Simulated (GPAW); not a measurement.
# S K-edge XANES of MoS2 (R3m), part 2 of 4

How does the S K edge of MoS2 (R3m) move when the bonds are compressed or stretched?

GPAW 26.7.0; X-ray absorption from dipole matrix elements to empty bands, plane-wave PAW PBE.

So far. Step 2 (The field without a hole): The mesh shows a gap of 0.92 eV, so the hole is first treated in a charged cell, without the excited electron.

### 4. Spectrum with FCH, S atom 2

The holes are 5.5 Å apart. In GPAW the data set carries the hole's charge, so charge=0 means a charged cell and charge=-1 a neutral one. The excited electron is left out and a uniform background balances the charge. After the field has converged, empty bands are computed with the density fixed and the dipole matrix elements are summed.

The absorber has 3 Mo at 2.39 Å (pyramidal, site symmetry 3m).

xas.py reads:

```python
import numpy as np
from ase import Atoms
from ase.parallel import parprint, paropen
from gpaw import GPAW, PW, FermiDirac, Mixer, MixerDif, setup_paths
from gpaw.test import gen
setup_paths.insert(0, '.')
gen('S', name='fch1s', xcname='PBE', corehole=(1, 0, 1), write_xml=True)
from gpaw.mpi import world
world.barrier()

atoms = Atoms('Mo3S6',
    cell=[[0, 5.47328055, 0],
     [4.74, 2.73664028, 0],
     [-1.58, -0.91221343, -6.15]],
    scaled_positions=[[0, 0, 0],
     [0.33333333, 0.33333333, 0],
     [0.66666667, 0.66666667, 0],
     [0, 0.583, 0.749],
     [0.33333333, 0.91633333, 0.749],
     [0.66666667, 0.24966667, 0.749],
     [0, 0.75, 0.25],
     [0.33333333, 0.08333333, 0.25],
     [0.66666667, 0.41666667, 0.25]],
    pbc=True)
atoms.calc = calc = GPAW(legacy_gpaw=True, mode=PW(430, force_complex_dtype=True), xc='PBE', setups={3: 'fch1s'},
    kpts={'size': (4, 4, 3), 'gamma': True}, occupations=FermiDirac(0.02),
    charge=0, mixer=Mixer(0.1, 5, 50), maxiter=150,
    convergence={'density': 0.0001, 'eigenstates': 1e-6}, txt='scf.txt')
energy = atoms.get_potential_energy() + calc.get_reference_energy()
ef = calc.get_fermi_level()
out = dict(energy=energy, fermi=ef, forces=atoms.get_forces().tolist())
parprint(f'all-electron energy {energy:.4f} eV, Fermi level {ef:.4f} eV')
ev = np.array([[calc.get_eigenvalues(k, s) for k in range(len(calc.get_ibz_k_points()))] for s in range(calc.get_number_of_spins())])
out['homo'], out['lumo'], out['counts'] = ev[ev < ef].max(), ev[ev > ef].min(), sorted(set((ev < ef).sum((0, 2)).tolist()))
out['filled'] = (ev[:, 0] < ef).sum(1).tolist()

from ase.units import Ha
from gpaw.xas import dipole_matrix_elements
nb = int(calc.get_number_of_electrons() / 2) + 113
top, nb = nb, nb + 8 + nb // 12
nscf = calc.fixed_density(kpts={'size': (5, 5, 4), 'gamma': True}, nbands=nb,
    convergence={'bands': top, 'eigenstates': 5e-3}, maxiter=60, txt='nscf.txt')
cell = atoms.cell.array
ops = [cell.T @ U.T @ np.linalg.inv(cell.T) for U in nscf.wfs.kd.symmetry.op_scc]
filled = [39]  # bands filled in the ground state, by spin
E = np.arange(-6, 34, 0.1)
fwhm = np.interp(E, [4, 25], [0.9, 3.5])
Y, X, zero, highest = 0, 0, 1e9, 1e9
for spin in range(nscf.get_number_of_spins()):
    wfs = nscf.wfs
    mine = wfs.bd.get_slice()  # this rank's bands
    A = dipole_matrix_elements(wfs.setups[3])
    eps = np.zeros((wfs.kd.nibzkpts, nb))
    d = np.zeros((3, A.shape[1], wfs.kd.nibzkpts, nb), complex)
    for kpt in wfs.kpt_u:
        if kpt.s == spin and 3 in kpt.P_ani:
            eps[kpt.k, mine] = kpt.eps_n * Ha
            d[:, :, kpt.k, mine] = (kpt.weight * wfs.nspins / 2) ** 0.5 * np.inner(A, kpt.P_ani[3])
    world.sum(eps)
    world.sum(d)
    T = np.einsum('amkn,bmkn->abkn', d, d.conj()).real
    T = sum(np.einsum('ai,ijkn,bj->abkn', R, T, R) for R in ops) / len(ops)
    empty = np.ones_like(eps, bool) & (np.arange(nb) >= filled[spin])
    zero, highest = min(zero, eps[empty].min()), min(highest, eps[:, top - 1].min())
    lines = [(eps, T, empty)] if spin == 0 else lines + [(eps, T, empty)]
for eps, T, empty in lines:
    f = np.einsum('aakn->akn', T).reshape(3, -1)
    x = eps.ravel() - zero
    w = np.interp(x, E, fwhm) / 2.35482
    g = np.exp(-0.5 * ((E[:, None] - x) / w) ** 2) / (w * (2 * np.pi) ** 0.5)
    Y = Y + (f * empty.ravel()) @ g.T
    X = X + (f * ~empty.ravel()) @ g.T
out.update(E=E.round(2).tolist(), xas=Y.tolist(), xes=X.tolist(), zero=zero, valid=highest - zero, nk=len(eps), nb=nb)
for i in range(0, len(E), 10):
    parprint(f'{E[i]:7.2f}', *(f'{v:10.3e}' for v in Y[:, i]))
import json
with paropen('out.json', 'w') as f:
    json.dump(out, f)
```

The run is started by

```bash
$ OMP_NUM_THREADS=1 mpirun -n 4 gpaw python xas.py
```

Numbers of over 12 decimals in the logs are rounded to 6 here.

The log of the run:

```text
Input parameters:
  convergence: {density: 0.0001,
                eigenstates: 1e-06}
  kpts: {gamma: True,
         size: (4, 4, 3)}
  maxiter: 150
  mixer: {backend: pulay,
          beta: 0.1,
          method: separate,
          nmaxold: 5,
          weight: 50}
  mode: {ecut: 430.0,
         force_complex_dtype: True,
         name: pw}
  occupations: {fixmagmom: False,
                name: fermi-dirac,
                width: 0.02}
  setups: {3: fch1s}
  xc: PBE

Initialize ...

[... PAW data sets ...]

Reference energy: -393053.791451  # eV

Spin-paired calculation

[... convergence settings ...]
Symmetries present (total): 1
  [... symmetry matrices ...]

48 k-points: 4 x 4 x 3 Monkhorst-Pack grid + [1/8,1/8,0.000000]
26 k-points in the irreducible part of the Brillouin zone
       k-points in crystal coordinates                weights
   0:     0.00000000    0.00000000    0.00000000          1/48
   1:     0.00000000    0.00000000    0.33333333          2/48
   2:     0.00000000    0.25000000   -0.33333333          2/48
   3:     0.00000000    0.25000000    0.00000000          2/48
   4:     0.00000000    0.25000000    0.33333333          2/48
   5:     0.00000000    0.50000000    0.00000000          1/48
   6:     0.00000000    0.50000000    0.33333333          2/48
   7:     0.25000000   -0.25000000   -0.33333333          2/48
   8:     0.25000000   -0.25000000    0.00000000          2/48
   9:     0.25000000   -0.25000000    0.33333333          2/48
          ...
  25:     0.50000000    0.50000000    0.33333333          2/48

Wave functions: Plane wave expansion
  Cutoff energy: 430.000 eV
  Number of coefficients (min, max): 3216, 3242
  Pulay-stress correction: 0.000000 eV/Ang^3 (de/decut=0.000000)
  Using FFTW library
  Wavefunction extrapolation:
    Improved wavefunction reuse through dual PAW basis

Occupation numbers: Fermi-Dirac:
  width: 0.0200  # eV

Eigensolver
   Davidson(niter=2)

Densities:
  Coarse grid: 27*27*32 grid
  Fine grid: 54*54*64 grid
  Total Charge: 1.000000

Density mixing:
  Method: separate
  Backend: pulay
  Linear mixing parameter: 0.1
  old densities: 5
  Width of damping distribution: 1.1
  Damping of long wavelength oscillations: 50

[... Hamiltonian set-up ...]
Number of atoms: 9
Number of atomic orbitals: 63
Number of bands in calculation: 51
Number of valence electrons: 78
Bands to converge: occupied

... initialized

Initializing position-dependent things.

Density initialized from atomic densities
Creating initial wave functions:
  51 bands from LCAO basis set

                   Mo

             Mo
       Mo
        S       S

          S       S

            S

Atomic positions and initial magnetic moments

Positions:
   0 Mo     0.000000    0.000000    0.000000    ( 0.0000,  0.0000,  0.0000)
   1 Mo     1.580000    2.736640    0.000000    ( 0.0000,  0.0000,  0.0000)
   2 Mo     3.160000    5.473281    0.000000    ( 0.0000,  0.0000,  0.0000)
   3 S      1.580000    0.912213   -4.606350    ( 0.0000,  0.0000,  0.0000)
   4 S      3.160000    3.648854   -4.606350    ( 0.0000,  0.0000,  0.0000)
   5 S      0.000000    3.648854   -4.606350    ( 0.0000,  0.0000,  0.0000)
   6 S      3.160000    1.824427   -1.537500    ( 0.0000,  0.0000,  0.0000)
   7 S     -0.000000    1.824427   -1.537500    ( 0.0000,  0.0000,  0.0000)
   8 S      1.580000    4.561067   -1.537500    ( 0.0000,  0.0000,  0.0000)

Unit cell:
           periodic     x           y           z      points  spacing
  1. axis:    yes    0.000000    5.473281    0.000000    27     0.1756
  2. axis:    yes    4.740000    2.736640    0.000000    27     0.1700
  3. axis:    yes   -1.580000   -0.912213   -6.150000    32     0.1922

  Lengths:   5.473281   5.473281   6.414907
  Angles:  106.523241  98.175294  60.000000

Effective grid spacing dv^(1/3) = 0.1898

iter:   1   -92.929408
iter:   2   -89.320032   -0.64  -1.10
iter:   3   -86.322671   -0.75  -1.19
iter:   4   -86.055517   -1.66  -1.34
iter:   5   -85.705604   -1.42  -1.45
iter:   6   -85.683547   -2.34  -1.71
iter:   7   -85.683294c  -2.72  -1.92
iter:   8   -85.673977c  -3.14  -2.15
iter:   9   -85.672374c  -3.82  -2.66
iter:  10   -85.671803c  -4.45  -2.76
iter:  11   -85.671476c  -4.22  -2.84
iter:  12   -85.671442c  -5.21  -3.24
iter:  13   -85.671405c  -5.47  -3.31
iter:  14   -85.671401c  -5.82  -3.48
iter:  15   -85.671398c  -6.36c -3.79
iter:  16   -85.671398c  -7.02c -4.03c

Converged after 16 iterations.

Dipole moment: (0.006998, 0.004041, -0.121542) |e|*Ang

Energy contributions relative to reference atoms: (reference = -393053.791451)

Kinetic:        -21.898158
Potential:      -17.997822
External:        +0.000000
XC:             -45.044314
Entropy (-ST):   -0.000000
Local:           -0.731104
SIC:             +0.000000
--------------------------
Free energy:    -85.671398
Extrapolated:   -85.671398

Showing only first 2 kpts
 Kpt  Band  Eigenvalues  Occupancy
  0    37      7.39721    2.00000
  0    38      7.40604    2.00000
  0    39      9.05021    0.00000
  0    40      9.05085    0.00000

  1    37      7.40599    2.00000
  1    38      8.03050    2.00000
  1    39      9.05140    0.00000
[...]
Fermi level: 8.53967

Gap: 1.020 eV
Transition (v -> c):
  (s=0, k=1, n=38, [0.00, 0.00, 0.33]) -> (s=0, k=0, n=39, [0.00, 0.00, 0.00])
Direct/indirect transitions are different
Direct gap: 1.021 eV
Transition at: (s=0, k=1, n=38, [0.00, 0.00, 0.33])

Forces in eV/Ang:
  0 Mo    0.49897    0.28808   -0.03023
  1 Mo   -0.50515    0.29805   -0.03301
  2 Mo    0.00554   -0.58647   -0.03300
  3 S     0.00087    0.00051    1.16491
  4 S    -0.00163    0.00002    0.32522
  5 S    -0.00080   -0.00143    0.32522
  6 S     0.00550    0.00317   -0.57367
  7 S    -0.00444    0.00359   -0.59640
  8 S     0.00089   -0.00564   -0.59640
Scalar-relativistic atomic PBE calculation for S (Sulfur, Z=16)
Core hole in 1s state (1s occupation: 1.0)
450 radial gridpoints.
|------------------------------------------------|
|------------------------------------------------|
[... the atom generator's iteration count ...]

Energy contributions:
-------------------------
Kinetic:     +308.185547
XC:           -20.950884
Potential:   -594.586668
-------------------------
Total:       -307.352006

state      eigenvalue         ekin         rmax
-----------------------------------------------
1s^1.0 :   -94.934283   126.064227        0.062
2s^2.0 :    -9.388817    20.721762        0.372
2p^6.0 :    -7.534702    20.423216        0.303
3s^2.0 :    -1.143740     3.483173        1.293
3p^4.0 :    -0.718992     2.793039        1.390
-----------------------------------------------
(units: Bohr and Hartree)

Generating PAW setup
Kinetic energy of the core from tauc = 290.824512
Cutoffs:
rc(s)=1.840
rc(p)=1.850
rc(d)=1.700
rc(vbar)=1.720
rc(comp)=1.430
rc(nct)=1.850

Kinetic energy of the core states: 290.047046
Charge: 1.0
Core electrons: 9.0
Valence electrons: 6.0
Pseudo-core charge: 0.024184
Shape function alpha=4.890
Pseudo-electron charge 6.375793
state    eigenvalue         norm
--------------------------------
3s(2) :    -1.143740     1.241181
*s    :    -0.143740
3p(4) :    -0.718992     0.967312
*p    :     0.281008
*d    :     0.000000
--------------------------------

Diagonalizing with gridspacing h=0.050

state   all-electron     PAW
-------------------------------
3s:      -1.143740    -1.144551
3p:      -0.718992    -0.719674
*d:                   -0.150764
*f:                   -0.016520
-------------------------------
all-electron energy -393139.4628 eV, Fermi level 8.5397 eV
[...]
31.00  2.024e-06  2.024e-06  2.080e-06
  32.00  1.932e-06  1.932e-06  2.159e-06
  33.00  1.894e-06  1.890e-06  2.424e-06
```

The job ended after 80 s (4 MPI ranks of INTEL XEON PLATINUM 8581C at 2.30GHz (Emerald Rapids), shared host; peak memory 0.47 GiB).

The S K spectrum, S atom 2, full core hole (charged cell) (energy from the lowest empty level; intensity scaled to a mean of 1 over the first 20 eV; polarised curves are means over the symmetry-equivalent atoms):

```
E (eV)  isotropic  ε ⊥ c  ε ∥ c
  -2.0       0.00   0.00   0.00
  -1.4       0.00   0.00   0.00
  -0.8       0.03   0.04   0.01
  -0.2       0.84   1.13   0.25
   0.4       3.46   4.46   1.47
   1.0       2.83   3.07   2.36
   1.6       1.37   1.11   1.89
   2.2       1.32   1.30   1.37
   2.8       1.12   0.93   1.49
   3.4       0.28   0.19   0.44
   4.0       0.02   0.01   0.04
   4.6       0.08   0.04   0.16
   5.2       0.23   0.13   0.43
   5.8       0.39   0.24   0.70
   6.4       0.66   0.45   1.08
   7.0       0.91   0.75   1.24
   7.6       0.97   0.87   1.17
   8.2       1.01   0.91   1.20
   8.8       1.07   0.98   1.26
   9.4       1.14   1.14   1.14
  10.0       1.20   1.31   0.96
  10.6       1.21   1.34   0.95
  11.2       1.17   1.25   1.00
  11.8       1.11   1.18   0.99
  12.4       1.04   1.12   0.89
  13.0       0.94   1.00   0.80
  13.6       0.84   0.87   0.77
  14.2       0.79   0.78   0.79
  14.8       0.76   0.72   0.83
  15.4       0.72   0.67   0.83
  16.0       0.68   0.63   0.79
  16.6       0.70   0.66   0.77
  17.2       0.79   0.79   0.78
  17.8       0.92   0.96   0.84
  18.4       1.04   1.10   0.93
  19.0       1.12   1.17   1.04
  19.6       1.16   1.17   1.14
  20.2       1.16   1.14   1.19
  20.8       1.14   1.12   1.18
  21.4       1.11   1.12   1.10
  22.0       1.07   1.12   0.99
  22.6       1.03   1.10   0.88
  23.2       0.97   1.07   0.79
  23.8       0.92   1.00   0.74
  24.4       0.86   0.93   0.73
  25.0       0.81   0.85   0.74
  25.6       0.79   0.80   0.77
  26.2       0.79   0.78   0.80
  26.8       0.80   0.78   0.84
  27.4       0.82   0.80   0.87
  28.0       0.84   0.82   0.88
  28.6       0.85   0.84   0.88
  29.2       0.86   0.85   0.88
  29.8       0.86   0.86   0.87
  30.4       0.85   0.85   0.86
  31.0       0.83   0.83   0.85
  31.6       0.82   0.80   0.86
```

Main maxima below 24 eV (height): 0.6 eV (3.77), 2.4 eV (1.35), 10.4 eV (1.21) and 20.0 eV (1.16). A K edge sees empty p states; the first features are S p mixed into the empty d states of the Mo neighbours, and the broad ones above probably into the cations' higher empty bands.

The hole costs E(hole) − E(ground) = 2474.56 eV, and the lowest empty level of the hole cell on the spectrum's mesh lies at 9.05 eV, which puts the zero at 2483.61 eV. One term is added: -16.94 eV, since the hole is spin-paired here and a spin-polarised one costs that much less in the free atom (computed apart). The photon energy is then 2466.67 eV. The functional and the charged cell's background leave an error of a few eV in such absolute values.

### 5. Supercell without a hole, the energy reference

The cell changes for the next run, so it gets a reference energy of its own.

The cell differs from the one that the last finished run ended in (a 5.473 → 5.362 Å, b 5.473 → 5.362 Å, c 6.415 → 6.284 Å).

scf.py reads:

```python
import numpy as np
from ase import Atoms
from ase.parallel import parprint, paropen
from gpaw import GPAW, PW, FermiDirac, Mixer, MixerDif, setup_paths
from gpaw.test import gen
setup_paths.insert(0, '.')
gen('S', name='nch1s', xcname='PBE', corehole=(1, 0, 0), write_xml=True)
from gpaw.mpi import world
world.barrier()

atoms = Atoms('Mo3S6',
    cell=[[0, 5.3615496, 0],
     [4.64323816, 2.6807748, 0],
     [-1.54774605, -0.8935916, -6.02445457]],
    scaled_positions=[[0, 0, 0],
     [0.33333333, 0.33333333, 0],
     [0.66666667, 0.66666667, 0],
     [0, 0.583, 0.749],
     [0.33333333, 0.91633333, 0.749],
     [0.66666667, 0.24966667, 0.749],
     [0, 0.75, 0.25],
     [0.33333333, 0.08333333, 0.25],
     [0.66666667, 0.41666667, 0.25]],
    pbc=True)
atoms.calc = calc = GPAW(legacy_gpaw=True, mode=PW(430, force_complex_dtype=True), xc='PBE', setups={3: 'nch1s'},
    kpts={'size': (4, 4, 3), 'gamma': True}, occupations=FermiDirac(0.02),
    charge=0, mixer=Mixer(0.1, 5, 50), maxiter=150,
    convergence={'density': 0.0001, 'eigenstates': 1e-6}, txt='scf.txt')
energy = atoms.get_potential_energy() + calc.get_reference_energy()
ef = calc.get_fermi_level()
out = dict(energy=energy, fermi=ef, forces=atoms.get_forces().tolist())
parprint(f'all-electron energy {energy:.4f} eV, Fermi level {ef:.4f} eV')
ev = np.array([[calc.get_eigenvalues(k, s) for k in range(len(calc.get_ibz_k_points()))] for s in range(calc.get_number_of_spins())])
out['homo'], out['lumo'], out['counts'] = ev[ev < ef].max(), ev[ev > ef].min(), sorted(set((ev < ef).sum((0, 2)).tolist()))
out['filled'] = (ev[:, 0] < ef).sum(1).tolist()
import json
with paropen('out.json', 'w') as f:
    json.dump(out, f)
```

The run is started by

```bash
$ OMP_NUM_THREADS=1 mpirun -n 4 gpaw python scf.py
```

The log of the run:

```text
Input parameters:
  convergence: {density: 0.0001,
                eigenstates: 1e-06}
  kpts: {gamma: True,
         size: (4, 4, 3)}
  maxiter: 150
  mixer: {backend: pulay,
          beta: 0.1,
          method: separate,
          nmaxold: 5,
          weight: 50}
  mode: {ecut: 430.0,
         force_complex_dtype: True,
         name: pw}
  occupations: {fixmagmom: False,
                name: fermi-dirac,
[...]
3s(2) :    -0.634076     1.192540
*s    :     0.365924
3p(4) :    -0.257545     0.999977
*p    :     0.742455
*d    :     0.000000
--------------------------------

Diagonalizing with gridspacing h=0.050

state   all-electron     PAW
-------------------------------
3s:      -0.634076    -0.634693
3p:      -0.257545    -0.257957
*d:                    0.042231
*f:                    0.074234
-------------------------------
all-electron energy -395613.3699 eV, Fermi level 9.5938 eV
[key lines of the parts left out:]
Converged after 15 iterations.
Dipole moment: (-0.015754, -0.009096, 0.018201) |e|*Ang
Free energy:    -65.432331
Fermi level: 9.59382
```

Wall time 18 s (4 MPI ranks); peak memory 0.25 GiB.

Reference energy: -395613.370 eV with the cores included.

### 6. Spectrum with FCH, S atom 2

Shorter bonds are expected to push antibonding states and scattering resonances up, and longer ones down; the cell is scaled to test that.

Changed against the first core-hole run: volume scale from 1 to 0.94.

xas.py: that of step 4 with these lines changed.

```diff
@@ -11,5 +11,5 @@
 atoms = Atoms('Mo3S6',
-    cell=[[0, 5.47328055, 0],
-     [4.74, 2.73664028, 0],
-     [-1.58, -0.91221343, -6.15]],
+    cell=[[0, 5.3615496, 0],
+     [4.64323816, 2.6807748, 0],
+     [-1.54774605, -0.8935916, -6.02445457]],
     scaled_positions=[[0, 0, 0],
@@ -38,3 +38,3 @@
 from gpaw.xas import dipole_matrix_elements
-nb = int(calc.get_number_of_electrons() / 2) + 113
+nb = int(calc.get_number_of_electrons() / 2) + 107
 top, nb = nb, nb + 8 + nb // 12
```

The run is started by

```bash
$ OMP_NUM_THREADS=1 mpirun -n 4 gpaw python xas.py
```

The log of the run:

```text
Input parameters:
  convergence: {density: 0.0001,
                eigenstates: 1e-06}
  kpts: {gamma: True,
         size: (4, 4, 3)}
  maxiter: 150
  mixer: {backend: pulay,
          beta: 0.1,
          method: separate,
          nmaxold: 5,
          weight: 50}
  mode: {ecut: 430.0,
         force_complex_dtype: True,
         name: pw}
  occupations: {fixmagmom: False,
                name: fermi-dirac,
[...]
*p    :     0.281008
*d    :     0.000000
--------------------------------

Diagonalizing with gridspacing h=0.050

state   all-electron     PAW
-------------------------------
3s:      -1.143740    -1.144551
3p:      -0.718992    -0.719674
*d:                   -0.150764
*f:                   -0.016520
-------------------------------
all-electron energy -393139.6269 eV, Fermi level 9.4713 eV
[...]
32.00  2.054e-06  2.052e-06  2.089e-06
  33.00  1.950e-06  1.951e-06  2.127e-06
[key lines of the parts left out:]
Converged after 16 iterations.
Dipole moment: (0.008999, 0.005196, -0.105100) |e|*Ang
Free energy:    -85.835436
Fermi level: 9.47134
```

Wall time 74 s (4 MPI ranks); peak memory 0.45 GiB; 4.9 min of CPU time.

```
E (eV)  first run  this run
  -2.0       0.00      0.00
  -1.0       0.01      0.01
   0.0       1.65      1.47
   1.0       2.83      3.06
   2.0       1.27      1.18
   3.0       0.83      1.12
   4.0       0.02      0.07
   5.0       0.17      0.14
   6.0       0.46      0.40
   7.0       0.91      0.85
   8.0       0.99      0.99
   9.0       1.09      1.06
  10.0       1.20      1.19
  11.0       1.18      1.17
  12.0       1.10      1.09
  13.0       0.94      0.97
  14.0       0.80      0.81
  15.0       0.75      0.76
  16.0       0.68      0.72
  17.0       0.75      0.71
  18.0       0.97      0.88
  19.0       1.12      1.09
  20.0       1.16      1.19
  21.0       1.13      1.19
  22.0       1.07      1.14
  23.0       0.99      1.07
  24.0       0.90      0.98
  25.0       0.81      0.88
  26.0       0.79      0.80
  27.0       0.81      0.78
  28.0       0.84      0.80
  29.0       0.86      0.83
  30.0       0.86      0.86
  31.0       0.83      0.86
  32.0       0.82      0.84
```

The scaled spectrum changes by 7 % r.m.s. The highest intensity below 16 eV goes from 0.6 eV (3.77) to 0.7 eV (3.72).

The photon energy of the zero moves by +0.13 eV.

[end of part 2 of 4]

[Banner, clock and machine lines of the logs are left out without a mark of their own.]

[Logs are printed without paths, hosts, clocks, repeated set-up lines and the standing remarks that a program may print on its own settings, such as how far it seeks lower states.]

[Hosts, paths, dates, database ids (printed as entryN), source tags and the programs' standing remarks are cut or masked in the printed files.]

[Lists of maxima count a maximum above −3 eV only where it reaches 4 % of the highest in the window and stands out from its surroundings by 2 % of it (1.5 % where it reaches 55 %); shoulders and weaker maxima are passed over, and of the rest the first, up to two pre-edge ones and the few strongest are named.]
